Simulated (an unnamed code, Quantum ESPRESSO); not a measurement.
# honeycomb GeS, 1 layer in a field-effect set-up, part 3 of 7

Wanted: induced charge and band edges of honeycomb GeS, 1 layer beside a charged plate.

Quantum ESPRESSO 7.5; plane-wave DFT, PBE, GBRV ultrasoft pseudopotentials; geometry by the unnamed code with PAW datasets.

So far. Step 3 (Self-consistent run: neutral sheet, no gate): The run needed 13 iterations to bring the estimated error under 1e-07 Ry.

**6. Bands along a path: neutral sheet, no gate**

A bands run reads the converged density and follows the path given under K_POINTS.

g0.bands.in reads:

```
&control
  prefix = 'g0.bands'
  outdir = './out'
  pseudo_dir = './pseudo'
  calculation = 'bands'
  tefield = .true.
  dipfield = .true.
/
&system
  ibrav = 0
  nat = 2
  ntyp = 2
  ecutwfc = 40
  ecutrho = 200
  occupations = 'smearing'
  smearing = 'fd'
  degauss = 0.004
  edir = 3
  emaxpos = 0.236288
  eopreg = 0.01
  eamp = 0.0
  nbnd = 16
/
&electrons
  conv_thr = 1e-07
  mixing_beta = 0.4
  electron_maxstep = 120
  mixing_mode = 'local-TF'
/
ATOMIC_SPECIES
  S   32.0600  s_pbe_v1.4.uspp.F.UPF
  Ge  72.6300  ge_pbe_v1.4.uspp.F.UPF
CELL_PARAMETERS angstrom
  3.49055984161745 0.00000000000000 -0.00000000000000
  -1.74527992080872 3.02291349627050 -0.00000000000000
  -0.00000000000000 -0.00000000000000 23.36000000000000
ATOMIC_POSITIONS crystal
  S   0.666666666667 0.333333333333 0.471000136481
  Ge  0.333333333333 0.666666666667 0.528999863519
K_POINTS crystal_b
4
  0.0000000000 0.0000000000 0.0000000000 14
  0.5000000000 0.0000000000 0.0000000000 14
  0.3333333333 0.3333333333 0.0000000000 14
  0.0000000000 0.0000000000 0.0000000000 1
```

Run with:

```bash
> cp -r out/g0.save out/g0.bands.save
> cp out/g0.xml out/g0.bands.xml
> OMP_NUM_THREADS=1 mpirun -n 4 pw.x -nk 4 -in g0.bands.in > g0.bands.out
```

What it wrote:

```text
[banner, memory and clock lines left out]
Program PWSCF v.7.5 starts

          URL

     Presently no symmetry can be used with electric field

     Atomic positions and unit cell read from directory:
     ./out/g0.bands.save/

     G-vector sticks info

     bravais-lattice index     =            0
     lattice parameter (alat)  =       6.5962  a.u.
     unit-cell volume          =    1663.3753 (a.u.)^3
     number of atoms/cell      =            2
     number of atomic types    =            2
     number of electrons       =        20.00
     number of Kohn-Sham states=           16
     kinetic-energy cutoff     =      40.0000  Ry
     charge density cutoff     =     200.0000  Ry
     Exchange-correlation=  SLA  PW   PBX  PBC
                           (   1   4   3   4   0   0   0)

     celldm(1)=   6.596202  celldm(2)=   0.000000  celldm(3)=   0.000000
     celldm(4)=   0.000000  celldm(5)=   0.000000  celldm(6)=   0.000000

     crystal axes: (cart. coord. in units of alat)
               a(1) = (   1.000000   0.000000  -0.000000 )
               a(2) = (  -0.500000   0.866025  -0.000000 )
               a(3) = (  -0.000000  -0.000000   6.692336 )

     reciprocal axes: (cart. coord. in units 2 pi/alat)
               b(1) = (  1.000000  0.577350  0.000000 )
               b(2) = (  0.000000  1.154701  0.000000 )
               b(3) = (  0.000000  0.000000  0.149425 )

     PseudoPot. # 1 for S  read from file:
     ./pseudo/s_pbe_v1.4.uspp.F.UPF
     Pseudo is Ultrasoft + core correction, Zval =  6.0
     Generated by new atomic code, or converted to UPF format
     Using radial grid of  907 points,  6 beta functions with:
                l(1) =   0
                l(2) =   0
                l(3) =   1
                l(4) =   1
                l(5) =   2
                l(6) =   2
     Q(r) pseudized with  8 coefficients,  rinner =    1.300   1.300   1.300
                                                       1.300   1.300

     PseudoPot. # 2 for Ge read from file:
     ./pseudo/ge_pbe_v1.4.uspp.F.UPF
     Pseudo is Ultrasoft + core correction, Zval = 14.0
     Generated by new atomic code, or converted to UPF format
     Using radial grid of  873 points,  6 beta functions with:
                l(1) =   0
                l(2) =   0
                l(3) =   1
                l(4) =   1
                l(5) =   2
                l(6) =   2
     Q(r) pseudized with  8 coefficients,  rinner =    1.400   1.400   1.400
                                                       1.400   1.400

     atomic species   valence    mass     pseudopotential
     S                 6.00    32.06000     S ( 1.00)
     Ge               14.00    72.63000     Ge( 1.00)

     No symmetry found

   Cartesian axes

     site n.     atom                  positions (alat units)
         1        S      tau(   1) = (   0.5000000   0.2886751   3.1520913  )
         2        Ge     tau(   2) = (  -0.0000000   0.5773503   3.5402449  )

     number of k points=    43  Fermi-Dirac smearing, width (Ry)=  0.0040
                       cart. coord. in units 2pi/alat
        k(    1) = (   0.0000000   0.0000000   0.0000000), wk =   0.0465116
        k(    2) = (   0.0357143   0.0206197   0.0000000), wk =   0.0465116
        k(    3) = (   0.0714286   0.0412393   0.0000000), wk =   0.0465116
        k(    4) = (   0.1071429   0.0618590   0.0000000), wk =   0.0465116
        k(    5) = (   0.1428571   0.0824786   0.0000000), wk =   0.0465116
        k(    6) = (   0.1785714   0.1030983   0.0000000), wk =   0.0465116
        k(    7) = (   0.2142857   0.1237179   0.0000000), wk =   0.0465116
        k(    8) = (   0.2500000   0.1443376   0.0000000), wk =   0.0465116
        k(    9) = (   0.2857143   0.1649572   0.0000000), wk =   0.0465116
        k(   10) = (   0.3214286   0.1855769   0.0000000), wk =   0.0465116
        k(   11) = (   0.3571429   0.2061965   0.0000000), wk =   0.0465116
        k(   12) = (   0.3928571   0.2268162   0.0000000), wk =   0.0465116
        k(   13) = (   0.4285714   0.2474358   0.0000000), wk =   0.0465116
        k(   14) = (   0.4642857   0.2680555   0.0000000), wk =   0.0465116
        k(   15) = (   0.5000000   0.2886751   0.0000000), wk =   0.0465116
        k(   16) = (   0.4880952   0.3092948   0.0000000), wk =   0.0465116
        k(   17) = (   0.4761905   0.3299144   0.0000000), wk =   0.0465116
        k(   18) = (   0.4642857   0.3505341   0.0000000), wk =   0.0465116
        k(   19) = (   0.4523810   0.3711537   0.0000000), wk =   0.0465116
        k(   20) = (   0.4404762   0.3917734   0.0000000), wk =   0.0465116
        k(   21) = (   0.4285714   0.4123930   0.0000000), wk =   0.0465116
        k(   22) = (   0.4166667   0.4330127   0.0000000), wk =   0.0465116
        k(   23) = (   0.4047619   0.4536324   0.0000000), wk =   0.0465116
        k(   24) = (   0.3928571   0.4742520   0.0000000), wk =   0.0465116
        k(   25) = (   0.3809524   0.4948717   0.0000000), wk =   0.0465116
        k(   26) = (   0.3690476   0.5154913   0.0000000), wk =   0.0465116
        k(   27) = (   0.3571429   0.5361110   0.0000000), wk =   0.0465116
        k(   28) = (   0.3452381   0.5567306   0.0000000), wk =   0.0465116
        k(   29) = (   0.3333333   0.5773503   0.0000000), wk =   0.0465116
        k(   30) = (   0.3095238   0.5361110   0.0000000), wk =   0.0465116
        k(   31) = (   0.2857143   0.4948717   0.0000000), wk =   0.0465116
        k(   32) = (   0.2619048   0.4536324   0.0000000), wk =   0.0465116
        k(   33) = (   0.2380952   0.4123930   0.0000000), wk =   0.0465116
        k(   34) = (   0.2142857   0.3711537   0.0000000), wk =   0.0465116
        k(   35) = (   0.1904762   0.3299144   0.0000000), wk =   0.0465116
        k(   36) = (   0.1666667   0.2886751   0.0000000), wk =   0.0465116
        k(   37) = (   0.1428571   0.2474358   0.0000000), wk =   0.0465116
        k(   38) = (   0.1190476   0.2061965   0.0000000), wk =   0.0465116
        k(   39) = (   0.0952381   0.1649572   0.0000000), wk =   0.0465116
        k(   40) = (   0.0714286   0.1237179   0.0000000), wk =   0.0465116
        k(   41) = (   0.0476190   0.0824786   0.0000000), wk =   0.0465116
        k(   42) = (   0.0238095   0.0412393   0.0000000), wk =   0.0465116
        k(   43) = (   0.0000000   0.0000000   0.0000000), wk =   0.0465116

     Dense  grid:    79381 G-vectors     FFT dimensions: (  30,  30, 200)

     Smooth grid:    56739 G-vectors     FFT dimensions: (  27,  27, 180)

     The potential is recalculated from file :
     ./out/g0.bands.save/charge-density

     negative rho (up, down):  6.476E-05 0.000E+00

     Adding external electric field

[...]
-27.3710 -27.3624 -27.3124 -27.3088 -27.2933 -16.9808  -9.9312  -6.0593
    -4.7413  -3.9237  -0.5225   1.1347   1.7277   2.1647   2.3660   2.7939

          k = 0.2143 0.1237 0.0000 (  7133 PWs)   bands (ev):

   -27.3719 -27.3600 -27.3139 -27.3091 -27.2918 -16.8276  -9.9432  -6.4631
    -4.8962  -3.8903  -0.7630   1.2372   1.8029   2.3703   2.5710   3.0191

          k = 0.2500 0.1443 0.0000 (  7114 PWs)   bands (ev):

   -27.3729 -27.3574 -27.3156 -27.3094 -27.2902 -16.6538 -10.0046  -6.7841
    -5.0489  -3.8852  -1.0001   1.2419   1.8474   2.5803   2.8213   3.2744

          k = 0.2857 0.1650 0.0000 (  7094 PWs)   bands (ev):

   -27.3739 -27.3549 -27.3172 -27.3097 -27.2886 -16.4646 -10.1315  -6.9960
    -5.1923  -3.9253  -1.1903   1.1349   1.8628   2.8224   3.1244   3.5333

          k = 0.3214 0.1856 0.0000 (  7098 PWs)   bands (ev):

   -27.3749 -27.3525 -27.3187 -27.3100 -27.2870 -16.2669 -10.3229  -7.0920
    -5.3212  -4.0215  -1.3115   0.9589   1.8559   3.1051   3.4710   3.7549

          k = 0.3571 0.2062 0.0000 (  7098 PWs)   bands (ev):

   -27.3758 -27.3503 -27.3201 -27.3102 -27.2856 -16.0704 -10.5559  -7.0890
    -5.4315  -4.1699  -1.3620   0.7639   1.8358   3.3800   3.8212   3.9430

          k = 0.3929 0.2268 0.0000 (  7082 PWs)   bands (ev):

   -27.3766 -27.3485 -27.3212 -27.3104 -27.2844 -15.8884 -10.7945  -7.0193
    -5.5200  -4.3492  -1.3581   0.5844   1.8109   3.4944   4.0947   4.3300

          k = 0.4286 0.2474 0.0000 (  7088 PWs)   bands (ev):

   -27.3772 -27.3472 -27.3220 -27.3105 -27.2835 -15.7376 -11.0004  -6.9217
    -5.5848  -4.5255  -1.3261   0.4417   1.7884   3.4468   4.4898   4.8018

          k = 0.4643 0.2681 0.0000 (  7078 PWs)   bands (ev):

   -27.3776 -27.3464 -27.3225 -27.3106 -27.2830 -15.6365 -11.1402  -6.8374
    -5.6242  -4.6576  -1.2929   0.3498   1.7729   3.3808   4.9593   5.3137

          k = 0.5000 0.2887 0.0000 (  7058 PWs)   bands (ev):

   -27.3777 -27.3461 -27.3227 -27.3107 -27.2828 -15.6007 -11.1897  -6.8037
    -5.6374  -4.7073  -1.2792   0.3180   1.7675   3.3542   5.4162   5.5158

          k = 0.4881 0.3093 0.0000 (  7080 PWs)   bands (ev):

   -27.3776 -27.3462 -27.3226 -27.3107 -27.2828 -15.5977 -11.1877  -6.8061
    -5.6664  -4.7006  -1.2538   0.3309   1.7421   3.3648   5.4237   5.5270

          k = 0.4762 0.3299 0.0000 (  7090 PWs)   bands (ev):

   -27.3773 -27.3464 -27.3225 -27.3109 -27.2828 -15.5889 -11.1819  -6.8146
    -5.7461  -4.6830  -1.1838   0.3712   1.6704   3.3963   5.4454   5.5589

          k = 0.4643 0.3505 0.0000 (  7088 PWs)   bands (ev):

   -27.3768 -27.3469 -27.3223 -27.3111 -27.2828 -15.5746 -11.1725  -6.8339
    -5.8576  -4.6595  -1.0861   0.4433   1.5641   3.4485   5.4797   5.6075

          k = 0.4524 0.3712 0.0000 (  7094 PWs)   bands (ev):

   -27.3760 -27.3474 -27.3221 -27.3114 -27.2827 -15.5550 -11.1601  -6.8723
    -5.9769  -4.6340  -0.9843   0.5531   1.4389   3.5219   5.5256   5.6679

          k = 0.4405 0.3918 0.0000 (  7102 PWs)   bands (ev):

   -27.3752 -27.3481 -27.3218 -27.3118 -27.2827 -15.5307 -11.1457  -6.9403
    -6.0794  -4.6091  -0.9016   0.7042   1.3111   3.6181   5.5818   5.7370

          k = 0.4286 0.4124 0.0000 (  7096 PWs)   bands (ev):

   -27.3742 -27.3489 -27.3214 -27.3123 -27.2827 -15.5026 -11.1302  -7.0435
    -6.1479  -4.5861  -0.8543   0.8930   1.1951   3.7401   5.6451   5.8126

          k = 0.4167 0.4330 0.0000 (  7094 PWs)   bands (ev):

   -27.3731 -27.3498 -27.3210 -27.3128 -27.2826 -15.4715 -11.1148  -7.1756
    -6.1791  -4.5660  -0.8476   1.1019   1.1068   3.8918   5.7056   5.8931

          k = 0.4048 0.4536 0.0000 (  7100 PWs)   bands (ev):

   -27.3719 -27.3508 -27.3205 -27.3134 -27.2826 -15.4387 -11.1010  -7.3217
    -6.1810  -4.5501  -0.8770   1.0373   1.3265   4.0772   5.7243   5.9769

          k = 0.3929 0.4743 0.0000 (  7096 PWs)   bands (ev):

   -27.3707 -27.3517 -27.3201 -27.3140 -27.2825 -15.4055 -11.0899  -7.4661
    -6.1635  -4.5394  -0.9316   1.0009   1.5327   4.2987   5.6364   6.0229

          k = 0.3810 0.4949 0.0000 (  7090 PWs)   bands (ev):

   -27.3697 -27.3526 -27.3196 -27.3146 -27.2825 -15.3737 -11.0825  -7.5968
    -6.1351  -4.5345  -0.9984   0.9883   1.7084   4.5542   5.4931   6.0538

          k = 0.3690 0.5155 0.0000 (  7108 PWs)   bands (ev):

   -27.3687 -27.3534 -27.3190 -27.3153 -27.2824 -15.3451 -11.0792  -7.7051
    -6.1026  -4.5355  -1.0645   0.9929   1.8421   4.8325   5.3585   6.0629

          k = 0.3571 0.5361 0.0000 (  7092 PWs)   bands (ev):

   -27.3680 -27.3540 -27.3185 -27.3159 -27.2824 -15.3219 -11.0795  -7.7852
    -6.0720  -4.5410  -1.1192   1.0067   1.9299   5.1052   5.2565   6.0529

          k = 0.3452 0.5567 0.0000 (  7088 PWs)   bands (ev):

   -27.3675 -27.3543 -27.3181 -27.3164 -27.2823 -15.3063 -11.0818  -7.8340
    -6.0495  -4.5477  -1.1551   1.0215   1.9749   5.1948   5.3123   6.0679

          k = 0.3333 0.5774 0.0000 (  7080 PWs)   bands (ev):

   -27.3673 -27.3545 -27.3179 -27.3166 -27.2823 -15.3006 -11.0833  -7.8502
    -6.0407  -4.5512  -1.1676   1.0284   1.9869   5.1755   5.3820   6.1134

          k = 0.3095 0.5361 0.0000 (  7083 PWs)   bands (ev):

   -27.3679 -27.3541 -27.3184 -27.3159 -27.2824 -15.3270 -11.0697  -7.7882
    -6.0834  -4.5273  -1.1179   0.9864   1.9674   5.2147   5.2544   5.7729

          k = 0.2857 0.4949 0.0000 (  7087 PWs)   bands (ev):

   -27.3690 -27.3534 -27.3191 -27.3149 -27.2826 -15.4122 -11.0107  -7.6155
    -6.2132  -4.4431  -0.9814   0.8531   1.9565   4.9355   5.2915   5.3512

          k = 0.2619 0.4536 0.0000 (  7109 PWs)   bands (ev):

   -27.3702 -27.3529 -27.3195 -27.3139 -27.2832 -15.5564 -10.8900  -7.3547
    -6.4012  -4.3088  -0.7941   0.6822   1.9582   4.5083   4.9766   5.1277

          k = 0.2381 0.4124 0.0000 (  7121 PWs)   bands (ev):

   -27.3712 -27.3529 -27.3194 -27.3129 -27.2840 -15.7489 -10.7108  -7.0281
    -6.5993  -4.1554  -0.6145   0.5706   1.9391   4.0507   4.5709   4.6258

          k = 0.2143 0.3712 0.0000 (  7111 PWs)   bands (ev):

   -27.3718 -27.3535 -27.3189 -27.3120 -27.2852 -15.9724 -10.4946  -6.7602
    -6.6555  -4.0143  -0.5109   0.6068   1.8784   3.6298   4.0588   4.2351

          k = 0.1905 0.3299 0.0000 (  7109 PWs)   bands (ev):

   -27.3721 -27.3548 -27.3180 -27.3111 -27.2867 -16.2094 -10.2760  -6.8384
    -6.2568  -3.9100  -0.4826   0.7879   1.7724   3.2567   3.5932   3.8837

          k = 0.1667 0.2887 0.0000 (  7097 PWs)   bands (ev):

   -27.3720 -27.3566 -27.3167 -27.3104 -27.2885 -16.4444 -10.0943  -6.7945
    -5.8509  -3.8553  -0.4608   1.0134   1.6386   2.9255   3.1839   3.5604

          k = 0.1429 0.2474 0.0000 (  7105 PWs)   bands (ev):

   -27.3716 -27.3587 -27.3151 -27.3097 -27.2903 -16.6655  -9.9781  -6.6040
    -5.4588  -3.8498  -0.4017   1.1405   1.5518   2.6294   2.8341   3.2541

          k = 0.1190 0.2062 0.0000 (  7119 PWs)   bands (ev):

   -27.3711 -27.3611 -27.3134 -27.3092 -27.2922 -16.8638  -9.9308  -6.2724
    -5.1014  -3.8818  -0.3062   1.0673   1.5808   2.3627   2.5444   2.9715

          k = 0.0952 0.1650 0.0000 (  7145 PWs)   bands (ev):

   -27.3704 -27.3635 -27.3117 -27.3087 -27.2939 -17.0330  -9.9338  -5.8331
    -4.7974  -3.9350  -0.2254   0.9519   1.5897   2.1184   2.3042   2.7265

          k = 0.0714 0.1237 0.0000 (  7145 PWs)   bands (ev):

   -27.3698 -27.3657 -27.3102 -27.3084 -27.2953 -17.1685  -9.9618  -5.3358
    -4.5593  -3.9940  -0.2656   0.9470   1.5326   1.8960   2.1026   2.5344

          k = 0.0476 0.0825 0.0000 (  7157 PWs)   bands (ev):

   -27.3693 -27.3674 -27.3090 -27.3081 -27.2964 -17.2673  -9.9946  -4.8443
    -4.3919  -4.0485  -0.4692   1.0843   1.4426   1.7186   1.9514   2.3983

          k = 0.0238 0.0412 0.0000 (  7171 PWs)   bands (ev):

   -27.3690 -27.3685 -27.3082 -27.3080 -27.2971 -17.3273 -10.0191  -4.4464
    -4.2937  -4.0977  -0.7147   1.2540   1.3619   1.6141   1.8590   2.3147

          k = 0.0000 0.0000 0.0000 (  7157 PWs)   bands (ev):

   -27.3688 -27.3688 -27.3079 -27.3079 -27.2974 -17.3475 -10.0279  -4.2614
    -4.2614  -4.1433  -0.8263   1.3300   1.3300   1.5809   1.8273   2.2856

     XML data file, pseudopotentials, collected wavefunctions

[key lines of the parts left out:]
Dipole field          0.0006 Ry au,
```

This step gave:

- valence top, on the run's zero: -3.850 eV
- conduction bottom, on the run's zero: -1.362 eV
- gap by band count: 2.488 eV

Band numbers count within the set of bands kept for display. The electronic bands at the labelled points (eV, zero at the highest filled level of the SCF mesh; v1 is the highest filled band, c1 the lowest empty one):

| point | v4 | v3 | v2 | v1 | c1 | c2 | c3 | c4 |
| --- | --- | --- | --- | --- | --- | --- | --- | --- |
| Γ | -6.17 | -0.41 | -0.41 | -0.29 | 3.03 | 5.18 | 5.18 | 5.44 |
| halfway | -6.15 | -2.93 | -1.19 | -0.03 | 2.85 | 5.10 | 5.70 | 6.43 |
| M | -7.34 | -2.95 | -1.78 | -0.85 | 2.58 | 4.17 | 5.62 | 7.21 |
| halfway | -7.26 | -3.32 | -2.32 | -0.71 | 3.01 | 4.96 | 4.96 | 7.75 |
| K | -7.23 | -4.00 | -2.19 | -0.70 | 2.69 | 4.88 | 5.84 | 9.03 |
| halfway | -6.24 | -2.94 | -2.00 | 0.00 | 3.39 | 4.87 | 5.49 | 6.78 |
| Γ | -6.17 | -0.41 | -0.41 | -0.29 | 3.03 | 5.18 | 5.18 | 5.44 |

The electronic bands as a text plot (rows in eV, shown from -7.3 to 6.1 only):

```
    5.9 |++++++++++++++++++++++       ++++++++++++++     ++++++++
    5.3 |+++++++ +++           ++++ ++              +++++++++++++
    4.7 |  ++++++   ++++         ++++++++++++++  +++++++++++++
    4.2 |               +++++++++              ++
    3.6 |    +++                                 +++++++++++++
    3.1 |++++   ++++            +++++++     +++++             +++
    2.5 |           ++++++++++++       +++++
    1.9 |
    1.4 |
    0.8 |
    0.2 |          *                                *****
   -0.3 |********** ******                  ********     ********
   -0.9 |  ********       ******************             *****
   -1.4 |    *     *******                            ***  **
   -2.0 |     ***         ********    ******        **   **
   -2.6 |        **               ****      ********  ***
   -3.1 |          *****************           *******
   -3.7 |                           ****  *****
   -4.2 |                               **
   -4.8 |
   -5.4 |
   -5.9 |***********                                  ***********
   -6.5 |           ****                         *****
   -7.1 |               *************************
         Γ                   M           K                      Γ
```

Along this path the valence top lies between K and Γ and the conduction bottom between Γ and M.

(Part 3 of 7 ends here.)

[Logs are printed without paths, hosts, clocks, repeated set-up lines and the standing remarks that a program may print on its own settings, such as how far it seeks lower states.]

[Hosts, paths, dates, database ids (printed as entryN), source tags and the programs' standing remarks are cut or masked in the printed files.]

[Maps of the electrostatic potential energy from the unnamed code leave out the sawtooth potential of an applied field or a dipole correction, so their vacuum need not be flat; planar profiles and work functions include it.]
